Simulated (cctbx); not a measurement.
## Resonant diffraction in Hf4Cu3O12

Space group Im-3 (no. 204), a = 7.1130 Å, b = 7.1130 Å, c = 7.1130 Å, α = 90.00°, β = 90.00°, γ = 90.00°.

| atom | mult. | x | y | z | Ueq (Å²) |
| --- | --- | --- | --- | --- | --- |
| Hf1 | 8 | 3/4 | 1/4 | 1/4 | 0.0391 |
| Cu1 | 6 | 1/2 | 0 | 0 | 0.0217 |
| O1 | 24 | 1/2 | 0.3306 | 0.1677 | 0.0461 |

The model was made for the exercise: a known structure type with other elements put in, its volume estimated, not relaxed; displacement parameters are assumed.

Calculated with cctbx: free-atom f′ and f″ from the Sasaki tables, no fine structure; amplitudes in electrons.

| E (eV) | F 0 4 2 | F 1 4 1 | F 1 3 0 | F 0 2 2 |
| --- | --- | --- | --- | --- |
| 8379 | 203.6 | 37.5 | 71.3 | 469.7 |
| 8729 | 203.1 | 36.1 | 69.7 | 459.6 |
| 8859 | 204.6 | 34.8 | 68.4 | 452.9 |
| 8919 | 207.0 | 33.5 | 67.0 | 447.6 |
| 8949 | 210.0 | 32.3 | 65.7 | 442.8 |
| 8964 | 213.3 | 31.0 | 64.3 | 438.4 |
| 8971 | 216.4 | 29.9 | 63.1 | 434.6 |
| 8975 | 219.8 | 28.7 | 61.8 | 430.7 |
| 8983 | 219.9 | 29.0 | 61.8 | 430.9 |
| 8987 | 215.6 | 30.5 | 63.3 | 435.4 |
| 8994 | 211.8 | 31.7 | 64.7 | 439.3 |
| 9009 | 207.4 | 33.0 | 66.1 | 443.2 |
| 9039 | 202.8 | 34.4 | 67.6 | 446.7 |
| 9129 | 195.2 | 36.1 | 69.6 | 449.7 |
| 9379 | 178.7 | 38.1 | 71.8 | 443.2 |

**Question.** Which edge is crossed, and why do the reflections move as they do?

The K edge of Cu. The edge is at 8979 eV. f′ of Cu falls from -4.0 e at 8859 eV to -7.5 e at 4 eV below it, and f″ steps from 0.48 to 3.90 e across it. Over that approach |F| changes by +7 % (0 4 2), -18 % (1 4 1), -10 % (1 3 0) and -5 % (0 2 2): a reflection falls where Cu scatters in phase with the total and rises where it scatters against it; it hardly moves where the Cu term is small or cancels by symmetry. Above the edge the larger f″ enters the imaginary part, where it can add to or cancel the other atoms' f″. The structure is centrosymmetric, so Friedel mates stay equal.

Measured cost: 0.42 s on 1 thread of Arm Neoverse N1, shared host (cctbx, resonant scattering, Hf4Cu3O12).
